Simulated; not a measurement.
# 1T-HfS2 bilayer, AA: gap against applied field, fitted and tested on a withheld row

System: 1T-HfS2 bilayer, AA, 4 S and 2 Hf in the cell. Cell as run: a = 3.432, b = 3.432, c = 26.347 Å, angles 90.0, 90.0, 120.0°, 6 atoms. From the study “1T-HfS2 bilayer (AA) in a perpendicular field”.

Method: plane-wave DFT, RPBE-D3(BJ), built-in PAW (set soft_1); response to a field along the normal, atoms held; PAW set soft_1. The program's warnings: xc potential rough in thin density. Semilocal functionals give gaps that are too small, and excitons are not included. Spin-orbit coupling is left out, which matters for the bands of elements this heavy. RPBE with D3(BJ) overbinds, and the relaxed cell is some per cent too small.

The smaller of the gaps on the path and on the k-mesh, counted as 0 under 0.03 eV.

Results; the value marked ? is withheld:

| applied field (V/Å) | gap (eV) |
| --- | --- |
| -0.25 | 0.4518 |
| -0.03 | 0.4981 |
| 0 | 0.4989 |
| 0.03 | 0.4981 |
| 0.15 | 0.4801 |
| 0.25 | ? |

Choose a law, fit it, and give the withheld gap (applied field = 0.25 V/Å).

**Law.** A field shifts band edges to first order where they sit on different layers and to second order through mixing, so the gap is fitted as a parabola in the field. In symbols, E_g = c0 + c1 F + c2 F², with gap in eV.

**Fit.** Least squares on 5 rows gives c0 = 0.498824, c1 = -0.0072286 and c2 = -0.781623.

| applied field (V/Å) | computed | fit | computed − fit |
| --- | --- | --- | --- |
| -0.25 | 0.4518 | 0.45178 | 0.00002 |
| -0.03 | 0.4981 | 0.49834 | -0.00024 |
| 0 | 0.4989 | 0.49882 | 0.00008 |
| 0.03 | 0.4981 | 0.49790 | 0.00020 |
| 0.15 | 0.4801 | 0.48015 | -0.00005 |

The linear term is -0.00723 eV per V/Å and the quadratic one -0.782 eV per (V/Å)².

**Prediction.** At applied field = 0.25 V/Å the law predicts 0.44817 eV. The computed value is 0.4518 eV, 0.00363 above the prediction (0.8 % of it). The row lies beyond the fitted rows, so this is an extrapolation. The miss is 25 times the rms residual of the fit, 0.00014.

So the prediction fails: the law follows the fitted rows but not this one.

Measured cost of this study's runs, whether or not they are used above (RPBE-D3(BJ), HfS2, 6 atoms, k-mesh 18×18×1, cutoff 420 eV), all on 4 threads of Arm Neoverse V1, shared host:

| run | runs | wall time |
| --- | --- | --- |
| SCF, bands and DOS | 2 | 38 to 40 s each |
| SCF and bands | 4 | 25 to 28 s each |

[Hosts, paths, dates, database ids (printed as entryN), source tags and the programs' standing remarks are cut or masked in the printed files.]

[Maps of the electrostatic potential energy from the program leave out the sawtooth potential of an applied field or a dipole correction, so their vacuum need not be flat; planar profiles and work functions include it.]
